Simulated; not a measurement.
# Pb/HfS2/Pb: the effect of an inserted layer

The clean Pb/HfS2/Pb junction against two with a changed interface. Both electrodes are Pb fcc(111); the barrier is HfS2 1T layers (two layers in the relaxed core). In the first transport cell, after relaxation, the nearest pair of electrode and barrier is Pb–S at 3.61 Å, at a slant, too long for a bond, at the lower face and Pb–S at 3.61 Å, at a slant, too long for a bond, at the upper one. A gap without bonds adds to the barrier. Added layers are forced onto the same net, whatever their own spacing. All share a net of side 3.63 Å, which strains the lower electrode by +2.1 % and the barrier by +0.0 %, against typed lattice constants near PBE's. The first steps treat the bulk electrodes alone.

Program: an electronic-structure code. Level of theory: PBE+D3(BJ) DFT, plane waves, PAW files, in the first sound run; inputs show where later runs differ. Results are calculated unless marked as measured.

This is a report of a sequence of runs, with most program output left out.

## 1. Set-up

Symmetry: R-3m, No. 166, trigonal system. Conventional cell: a = 3.630 Å, b = 3.630 Å, c = 8.587 Å, α = 90.00°, β = 90.00°, γ = 120.00°. Pb has 12 Pb at 3.55 to 3.63 Å nearest.

## 2. The strained electrode

The electrode is held to the junction's net and relaxed along the normal; its spacing is used for the ideal lead layers.

File input.yaml:

```yaml
crystal:
  lattice:
    - [3.63, 0.0, 0.0]
    - [-1.815, 3.1436722157, 0.0]
    - [0.0, 0.0, 8.5866130191]
  atoms:
    - { symbol: Pb, position: [0.0, 0.0, 0.0] }
    - { symbol: Pb, position: [0.3333333333, 0.6666666667, 0.3333333333] }
    - { symbol: Pb, position: [0.6666666667, 0.3333333333, 0.6666666667] }
kpoints:
  mp_grid: { grid: [12, 12, 4] }
scf:
  occupations: { method: fermi_dirac, width: 0.1 }
  max_iter: 150
hamiltonian:
  xc: pbe
  dispersion: d3bj
relax:
  f_tol: 0.01
  max_steps: 40
  cell: { fix: [a, b, angles] }
```

On the command line:

```sh
> dft run input.yaml --threads 4 --pin off --max-ram 10240MiB --backend cpu --events-out ev --progress --plain --runs-dir out
```

The job ended after 18 s (4 threads of Arm Neoverse N1, shared host; peak memory 0.47 GiB; 66 s of CPU time).

The steps of the relaxation:

| step | energy less that of the first step (eV) | largest force component (eV/Å) | pressure (GPa) | volume (Å³) |
| --- | --- | --- | --- | --- |
| 1 | 0.0000 | 0.0000 | -2.60 | 97.99 |
| 2 | -0.0224 | 0.0000 | -1.58 | 95.44 |
| 3 | -0.0232 | 0.0000 | -1.32 | 94.86 |
| 4 | -0.0232 | 0.0000 | -1.35 | 94.93 |
| 5* | -0.0228 | 0.0000 | -1.35 | 94.93 |

Relaxation steps marked * repeat the geometry before them on a plane-wave basis chosen anew for their cell, so energy and pressure can jump there.

Forces are held to the 36 operations that the run works with; a distortion that breaks them can't arise in this run.

| conventional cell, symmetrised | before | after | change |
| --- | --- | --- | --- |
| a (Å) | 3.630 | 3.630 | -0.0 % |
| b (Å) | 3.630 | 3.630 | -0.0 % |
| c (Å) | 8.587 | 8.319 | -3.1 % |
| volume (Å³/atom) | 32.66 | 31.64 | -3.1 % |

Final coordinates:

```
Pb
1.0
     3.63000    0.00000    0.00000
    -1.81500    3.14367    0.00000
     0.00000    0.00000    8.31880
Pb
3
Direct
  0.00000 0.00000 0.00000
  0.33333 0.66667 0.33333
  0.66667 0.33333 0.66667
```

Numbers from this step:

```
free energy  : -35720.4383 eV
Fermi energy : 10.31 eV
pressure     : -1.353 GPa
```

## 3. Relaxation, 14 atoms

System of this step: Pb/HfS2/Pb. The cell holds 14 atoms: 8 Pb, 4 S and 2 Hf. Cell: a = 3.630 Å, b = 3.630 Å, c = 47.723 Å, α = 90.0°, β = 90.0°, γ = 120.0°. Vacuum lies along c.

The starting distances are typed guesses, too rough for a quantity that is exponential in distance. A short slab in vacuum serves: only the barrier and the layers next to it are taken over, and later cells can add or drop layers in the barrier's middle. The dipole correction removes the field that unlike faces would set up across the vacuum. Dispersion is added because the sheets are held by van der Waals forces.

File input.yaml:

```yaml
crystal:
  lattice:
    - [3.63, 0.0, 0.0]
    - [-1.815, 3.1436722157, 0.0]
    - [0.0, 0.0, 47.7232260382]
  atoms:
    - { symbol: Pb, position: [0.0, 0.0, 0.1676332609] }
    - { symbol: Pb, position: [0.33333333, 0.66666667, 0.2276083417] }
    - { symbol: Pb, position: [0.66666667, 0.33333333, 0.2875834226] }
    - { symbol: Pb, position: [0.0, 0.0, 0.3475585034] }
    - { symbol: S, position: [0.33333333, 0.66666667, 0.4083255605] }
    - { symbol: Hf, position: [0.0, 0.0, 0.438709089] }
    - { symbol: S, position: [0.66666667, 0.33333333, 0.4690926175] }
    - { symbol: S, position: [0.33333333, 0.66666667, 0.5309073825] }
    - { symbol: Hf, position: [0.0, 0.0, 0.561290911] }
    - { symbol: S, position: [0.66666667, 0.33333333, 0.5916744395] }
    - { symbol: Pb, position: [0.0, 0.0, 0.6524414966] }
    - { symbol: Pb, position: [0.33333333, 0.66666667, 0.7124165774] }
    - { symbol: Pb, position: [0.66666667, 0.33333333, 0.7723916583] }
    - { symbol: Pb, position: [0.0, 0.0, 0.8323667391] }
kpoints:
  mp_grid: { grid: [8, 8, 1] }
scf:
  occupations: { method: fermi_dirac, width: 0.1 }
  max_iter: 150
hamiltonian:
  xc: pbe
  dispersion: d3bj
efield:
  axis: 3
  dipole_correction: true
relax:
  f_tol: 0.04
  max_steps: 60
output:
  forces: true
```

It took 84 s on 4 threads; peak memory 1.6 GiB; 5.5 min of CPU time.

Relaxation path:

| step | energy less that of the first step (eV) | largest force component (eV/Å) |
| --- | --- | --- |
| 1 | 0.0000 | 0.5387 |
| 2 | -0.0172 | 0.3261 |
| 3 | -0.0338 | 0.0365 |
| 4 | -0.0338 | 0.0366 |

Forces are held to the 6 operations that the run works with; a distortion that breaks them can't arise in this run.

The atoms that moved most (Å):

| atom | dx | dy | dz | length |
| --- | --- | --- | --- | --- |
| Pb1 | 0.000 | 0.000 | 0.087 | 0.087 |
| Pb14 | 0.000 | 0.000 | -0.087 | 0.087 |
| Hf9 | 0.000 | 0.000 | -0.041 | 0.041 |
| Hf6 | 0.000 | 0.000 | 0.041 | 0.041 |
| Pb4 | 0.000 | 0.000 | -0.039 | 0.039 |
| Pb11 | 0.000 | 0.000 | 0.039 | 0.039 |
| Pb2 | 0.000 | 0.000 | 0.037 | 0.037 |
| Pb13 | 0.000 | 0.000 | -0.037 | 0.037 |

This step gave:

- free energy: -130315.9191 eV
- Fermi energy: 6.236 eV

The largest force component on a free atom ends at 0.037 eV/Å. At one or more of this run's solves the program warned of density in the dipole ramp over its bound, where dipole, forces and levels can be off.

## 4. Transmission over a wide range of energy, inserted clean, atomic planes in the barrier 6

This step: PBE DFT, plane waves, PAW files; ballistic transmission by layer matching between semi-infinite leads.

System of this step: Pb/HfS2/Pb. The cell holds 22 atoms: 16 Pb, 4 S and 2 Hf. Cell: a = 3.630 Å, b = 3.630 Å, c = 67.568 Å, α = 90.0°, β = 90.0°, γ = 120.0°. Regions: left electrode, 8 atoms (8 Pb); barrier, 6 atoms (4 S and 2 Hf); right electrode, 8 atoms (8 Pb). Vacuum lies along c.

The relaxed core is set between ideal electrode layers (this cell holds 6 atomic planes between the electrodes; where that differs from the relaxed slab, whole periods were copied in or cut out without a new relaxation), which the solver continues as semi-infinite leads. A wide energy window on a coarse mesh (12×12) shows where the Fermi level lies against the barrier's bands; the projected density of states shows how far the metals' states reach in.

File input.yaml:

```yaml
crystal:
  lattice:
    - [3.63, 0.0, 0.0]
    - [-1.815, 3.1436722157, 0.0]
    - [0.0, 0.0, 67.5676361145]
  atoms:
    - { symbol: Pb, position: [0.66666667, 0.33333333, 0.1035998949] }
    - { symbol: Pb, position: [0.0, 0.0, 0.144639267] }
    - { symbol: Pb, position: [0.33333333, 0.66666667, 0.1856786391] }
    - { symbol: Pb, position: [0.66666667, 0.33333333, 0.2267180111] }
    - { symbol: Pb, position: [0.0, 0.0, 0.2677573832] }
    - { symbol: Pb, position: [0.33333333, 0.66666667, 0.3087967553] }
    - { symbol: Pb, position: [0.66666667, 0.33333333, 0.3498361274] }
    - { symbol: Pb, position: [0.0, 0.0, 0.3917601107] }
    - { symbol: S, position: [0.33333333, 0.66666667, 0.4352747458] }
    - { symbol: Hf, position: [0.0, 0.0, 0.4573213362] }
    - { symbol: S, position: [0.66666667, 0.33333333, 0.4784914915] }
    - { symbol: S, position: [0.33333333, 0.66666667, 0.5215084898] }
    - { symbol: Hf, position: [0.0, 0.0, 0.5426786455] }
    - { symbol: S, position: [0.66666667, 0.33333333, 0.5647252368] }
    - { symbol: Pb, position: [0.0, 0.0, 0.6082398739] }
    - { symbol: Pb, position: [0.33333333, 0.66666667, 0.6501638726] }
    - { symbol: Pb, position: [0.66666667, 0.33333333, 0.6912032447] }
    - { symbol: Pb, position: [0.0, 0.0, 0.7322426168] }
    - { symbol: Pb, position: [0.33333333, 0.66666667, 0.7732819889] }
    - { symbol: Pb, position: [0.66666667, 0.33333333, 0.8143213609] }
    - { symbol: Pb, position: [0.0, 0.0, 0.855360733] }
    - { symbol: Pb, position: [0.33333333, 0.66666667, 0.8964001051] }
kpoints:
  mp_grid: { grid: [8, 8, 1] }
scf:
  occupations: { method: fermi_dirac, width: 0.1 }
  max_iter: 150
hamiltonian:
  xc: pbe
output:
  transmission:
    kmesh: [12, 12]
    e_range: [-2, 3]
    de: 0.1
    leads: [[3, 4], [18, 19]]
  dos: { projected: true, e_range: [-6, 5], de: 0.05 }
  write_potential: true
  write_density: true
  volumetric_format: npy
```

The job ended after 3.5 min (4 threads; peak memory 3.8 GiB).

This step gave:

```
free energy                                         : -225562.4017 eV
Fermi energy                                        : 7.976 eV
level to which the leads are filled                 : 0 eV from the Fermi level
transmission at the Fermi level (a spin, zone mean) : 0.05280
channels of the lower lead                          : 1.382
channels of the upper lead                          : 1.382
potential step in the lower lead                    : 37.2 meV
potential step in the upper lead                    : 37.2 meV
```

One spin. The transmission, zone mean by energy, zero at the Fermi level:

| energy (eV) | transmission, zone mean |
| --- | --- |
| -2.00 | 0.218 |
| -1.90 | 0.193 |
| -1.70 | 0.0988 |
| -1.60 | 0.0528 |
| -1.50 | 0.0303 |
| -1.30 | 0.0120 |
| -1.20 | 0.00834 |
| -1.10 | 0.00624 |
| -0.90 | 0.00397 |
| -0.80 | 0.00333 |
| -0.60 | 0.00264 |
| -0.50 | 0.00255 |
| -0.40 | 0.00268 |
| -0.20 | 0.00660 |
| -0.10 | 0.0363 |
| 0.00 | 0.0528 |
| 0.20 | 0.0920 |
| 0.30 | 0.123 |
| 0.40 | 0.0912 |
| 0.60 | 0.0561 |
| 0.70 | 0.107 |
| 0.80 | 0.170 |
| 1.00 | 0.106 |
| 1.10 | 0.0473 |
| 1.20 | 0.0165 |
| 1.40 | 0.0767 |
| 1.50 | 0.113 |
| 1.60 | 0.0968 |
| 1.80 | 0.167 |
| 1.90 | 0.165 |
| 2.00 | 0.204 |
| 2.10 | 0.143 |
| 2.20 | 0.209 |
| 2.30 | 0.197 |
| 2.50 | 0.188 |
| 2.60 | 0.134 |
| 2.70 | 0.184 |
| 2.90 | 0.110 |
| 3.00 | 0.282 |

One spin. Open channels, zone mean against energy, zero at the Fermi level:

| energy (eV) | lower lead | upper lead |
| --- | --- | --- |
| -2.00 | 1.59 | 1.59 |
| -1.90 | 1.51 | 1.51 |
| -1.70 | 1.22 | 1.26 |
| -1.60 | 0.882 | 0.965 |
| -1.50 | 0.924 | 0.965 |
| -1.30 | 0.924 | 0.924 |
| -1.20 | 1.17 | 1.09 |
| -1.10 | 1.22 | 1.22 |
| -0.90 | 1.09 | 1.09 |
| -0.80 | 1.26 | 1.26 |
| -0.60 | 1.34 | 1.34 |
| -0.50 | 1.26 | 1.26 |
| -0.40 | 1.26 | 1.26 |
| -0.20 | 1.55 | 1.51 |
| -0.10 | 1.38 | 1.47 |
| 0.00 | 1.38 | 1.38 |
| 0.20 | 1.38 | 1.38 |
| 0.30 | 1.34 | 1.34 |
| 0.40 | 1.34 | 1.34 |
| 0.60 | 1.47 | 1.47 |
| 0.70 | 1.55 | 1.55 |
| 0.80 | 1.59 | 1.59 |
| 1.00 | 1.76 | 1.76 |
| 1.10 | 1.67 | 1.67 |
| 1.20 | 1.72 | 1.63 |
| 1.40 | 1.72 | 1.72 |
| 1.50 | 1.82 | 1.82 |
| 1.60 | 1.86 | 1.86 |
| 1.80 | 2.07 | 1.99 |
| 1.90 | 2.07 | 2.07 |
| 2.10 | 2.15 | 2.07 |
| 2.20 | 2.15 | 2.15 |
| 2.30 | 2.15 | 2.15 |
| 2.50 | 2.15 | 2.15 |
| 2.60 | 2.09 | 2.09 |
| 2.70 | 2.13 | 2.05 |
| 2.90 | 2.22 | 2.22 |
| 3.00 | 2.22 | 2.22 |

Transmission over k1 and k2. At 0.0000 eV from the Fermi level; zeros and values more than six decades under the largest are shown at that floor.

log10 of the mean of each cell; the least values stand at a floor. Values, 12 rows by 12 columns:
```
-1.5  0.0 -2.0 -4.5 -4.5 -2.0  0.0 -1.5 -2.6 -4.6 -4.6 -2.6
-4.0 -2.0 -0.7 -2.2 -3.7 -2.2 -0.7 -2.0 -4.0 -4.6 -4.1 -4.6
-6.0 -4.5 -2.2 -2.2 -3.2 -3.2 -2.2 -2.2 -4.5 -6.0 -4.6 -4.6
-4.0 -4.5 -3.7 -3.2 -3.0 -2.7 -3.0 -3.2 -3.7 -4.5 -4.0 -2.6
-1.5 -2.0 -2.2 -3.2 -2.7 -1.9 -1.9 -2.7 -3.2 -2.2 -2.0 -1.5
-6.0  0.0 -0.7 -2.2 -3.0 -1.9 -1.7 -1.9 -3.0 -2.2 -0.7  0.0
-1.5 -1.5 -2.0 -2.2 -3.2 -2.7 -1.9 -1.9 -2.7 -3.2 -2.2 -2.0
-4.0 -2.6 -4.0 -4.5 -3.7 -3.2 -3.0 -2.7 -3.0 -3.2 -3.7 -4.5
-6.0 -4.6 -4.6 -6.0 -4.5 -2.2 -2.2 -3.2 -3.2 -2.2 -2.2 -4.5
-4.0 -4.6 -4.1 -4.6 -4.0 -2.0 -0.7 -2.2 -3.7 -2.2 -0.7 -2.0
-1.5 -2.6 -4.6 -4.6 -2.6 -1.5  0.0 -2.0 -4.5 -4.5 -2.0  0.0
-6.0 -1.5 -4.0 -6.0 -4.0 -1.5 -6.0 -1.5 -4.0 -6.0 -4.0 -1.5
```
Columns: k1 (b1) from -0.5 to 0.417; rows upwards: k2 (b2) from -0.5 to 0.417.

Open channels of the lower lead over k1 and k2. At 0.0000 eV from the Fermi level.

Ten even steps from '_' (0.00) to '@' (3.00):
```
----------------@@****@@
----**********----**@@**
----****----****----****
----**----------**----@@
----**------------**----
__--****----------****--
------**------------**--
--@@----**----------**--
--****----****----****--
--**@@**----**********--
--@@****@@--------------
__----------__----------
```
Columns: k1 (b1) from -0.5 to 0.417; rows upwards: k2 (b2) from -0.5 to 0.417.

Projected DOS an atom over height of the atomic layer and energy from the Fermi level. Layers: Pb Pb Pb Pb Pb Pb Pb Pb S Hf S S Hf S Pb Pb Pb Pb Pb Pb Pb Pb; projections on atoms miss part of the total, and the computed bands can run out at the top of the range; a column is the mean of 2 neighbouring layers, the last of those left over.

Ten even steps from '_' (0.00 states/eV) to '@' (1.65 states/eV), each cell a mean:
```
______________________
..........__..........
::::::::::..::::::::::
--::::----__----::::--
========%%..%%========
++====++==..==++====++
========--__--========
==----====__====----==
--------==__==--------
--------::__::--------
--------..__..--------
::::::::______::::::::
----::--______--::----
++----==..--..==----++
==++++--==##==--++++==
::----::--%%--::----::
........==%%==........
________@@%%@@________
________++==++________
________******________
________======________
________::::::________
```
Columns: height of the atomic layer (Å) from 8.39 to 59.2 (not evenly spaced); rows upwards: energy from the Fermi level (eV) from -6 to 5.

At the Fermi level the transmission is 0.053, as a zone mean for one spin on this coarse mesh. At the Fermi level the layers of this cell's barrier hold from 0.061 to 0.35 states an eV and atom: none is empty there, through tails of the electrodes' states or through bands of its own. In the worse lead the potential repeats within 37 meV, which the program flags as too much for a lead, so G carries that doubt.

## 5. Conductance on a fine mesh, inserted clean, atomic planes in the barrier 6

The conductance needs T(E) within ten thermal energies of the Fermi level, on steps under 1.5 kT, and a finer mesh (30×30), since the current can rest on few wavevectors.

input.yaml: that of step 4 with these lines changed.

```diff
@@ -37,9 +37,5 @@
   transmission:
-    kmesh: [12, 12]
-    e_range: [-2, 3]
-    de: 0.1
+    kmesh: [30, 30]
+    e_range: [-0.26, 0.27]
+    de: 0.0375
     leads: [[3, 4], [18, 19]]
-  dos: { projected: true, e_range: [-6, 5], de: 0.05 }
-  write_potential: true
-  write_density: true
-  volumetric_format: npy
```

The job ended after 6.1 min (4 threads; peak memory 3.4 GiB; 22 min of CPU time).

This step gave:

```
transmission at the Fermi level (a spin, zone mean) : 0.06379
channels of the lower lead                          : 1.361
channels of the upper lead                          : 1.361
ballistic conductance of the lower lead             : 9.31e14 S/m²
ballistic conductance of the upper lead             : 9.31e14 S/m²
junction conductance                                : 4.15e13 S/m²
error estimates by source, in the log's order       : 0.3, 0, 24.5, 76.7, 2.7 %
resistance-area product beyond the leads            : 0.02300 Ω um²
```

One spin. Table of transmission, zone mean by energy, zero at the Fermi level:

| energy (eV) | transmission, zone mean |
| --- | --- |
| -0.260 | 0.00353 |
| -0.223 | 0.00446 |
| -0.185 | 0.00650 |
| -0.147 | 0.0121 |
| -0.110 | 0.0255 |
| -0.072 | 0.0378 |
| -0.035 | 0.0531 |
| 0.003 | 0.0638 |
| 0.040 | 0.0771 |
| 0.077 | 0.0711 |
| 0.115 | 0.0703 |
| 0.152 | 0.0784 |
| 0.190 | 0.0867 |
| 0.228 | 0.0820 |
| 0.265 | 0.0789 |

One spin. Table of open channels, zone mean by energy, zero at the Fermi level:

| energy (eV) | lower lead | upper lead |
| --- | --- | --- |
| -0.260 | 1.33 | 1.33 |
| -0.223 | 1.35 | 1.34 |
| -0.185 | 1.36 | 1.36 |
| -0.147 | 1.37 | 1.37 |
| -0.110 | 1.35 | 1.35 |
| -0.072 | 1.40 | 1.39 |
| -0.035 | 1.37 | 1.37 |
| 0.003 | 1.36 | 1.36 |
| 0.040 | 1.36 | 1.36 |
| 0.077 | 1.39 | 1.36 |
| 0.115 | 1.36 | 1.37 |
| 0.152 | 1.36 | 1.35 |
| 0.190 | 1.37 | 1.37 |
| 0.228 | 1.40 | 1.39 |
| 0.265 | 1.40 | 1.40 |

Transmission over k1 and k2. At 0.0025 eV from the Fermi level; zeros and values more than six decades under the largest are shown at that floor.

log10 of the mean of each cell. Values, 12 rows by 16 columns:
```
-0.6 -0.1 -0.8 -2.5 -3.6 -3.5 -1.9 -0.3 -0.3 -0.8 -2.8 -3.5 -4.5 -4.4 -3.0 -3.4
-1.7 -0.5 -0.5 -1.3 -2.5 -3.2 -2.3 -1.0 -0.3 -1.1 -2.7 -3.8 -4.5 -4.2 -4.2 -3.3
-4.6 -2.7 -1.8 -1.6 -2.2 -3.1 -3.2 -2.2 -1.6 -1.9 -2.8 -4.2 -4.7 -4.4 -4.4 -4.5
-4.3 -3.6 -3.1 -2.8 -2.7 -3.0 -3.0 -2.9 -2.7 -2.7 -3.2 -3.5 -3.9 -4.2 -3.2 -3.3
-1.2 -1.8 -2.2 -2.7 -3.4 -2.8 -2.2 -2.0 -2.2 -2.8 -3.5 -2.8 -2.3 -2.0 -1.5 -1.4
-0.6 -0.2 -0.6 -1.4 -2.4 -2.8 -2.1 -1.8 -1.7 -2.0 -2.7 -2.6 -1.7 -0.8 -0.2 -0.5
-1.0 -0.3 -0.7 -1.4 -2.2 -2.9 -2.6 -2.0 -1.8 -1.9 -2.3 -3.0 -2.4 -1.6 -0.8 -0.4
-2.7 -2.7 -2.6 -2.7 -2.8 -3.4 -3.6 -2.8 -2.4 -2.3 -2.6 -3.2 -3.4 -3.0 -2.6 -2.7
-5.1 -4.4 -4.4 -4.8 -4.7 -3.3 -2.6 -2.2 -2.4 -3.1 -3.4 -2.7 -2.3 -2.4 -2.9 -4.7
-4.5 -4.4 -4.3 -4.3 -4.6 -3.6 -2.3 -1.2 -1.2 -2.2 -3.3 -2.7 -1.8 -1.1 -1.4 -2.8
-1.3 -3.1 -4.0 -4.4 -4.4 -3.0 -1.8 -0.3 -0.2 -1.3 -2.7 -3.3 -2.3 -1.0 -0.2 -0.4
-1.3 -1.0 -2.9 -4.6 -4.7 -3.3 -1.7 -0.7 -0.5 -0.7 -2.7 -4.5 -4.3 -2.5 -0.7 -0.4
```
Columns: k1 (b1) from -0.5 to 0.467; rows upwards: k2 (b2) from -0.5 to 0.467.

G = 4.2e13 S/m² (1/G = 0.0241 Ω µm²). The largest error estimate is 77 %, from the leads' potential steps. In the worse lead the potential repeats within 37 meV, which the program flags as too much for a lead, so G carries that doubt. By hand, Landauer's formula with T at one energy: G = (e²/h) ΣT / A = 3.874e-5 S × 0.128 / 11.41 Å² = 4.3e13 S/m², with T summed over both spins. The printed value averages T over the Fermi window and is 0.96 times this.

[end of part 1 of 3]

[Logs are printed without paths, hosts, clocks, repeated set-up lines and the standing remarks that a program may print on its own settings, such as how far it seeks lower states.]

[Hosts, paths, dates, database ids (printed as entryN), source tags and the programs' standing remarks are cut or masked in the printed files.]
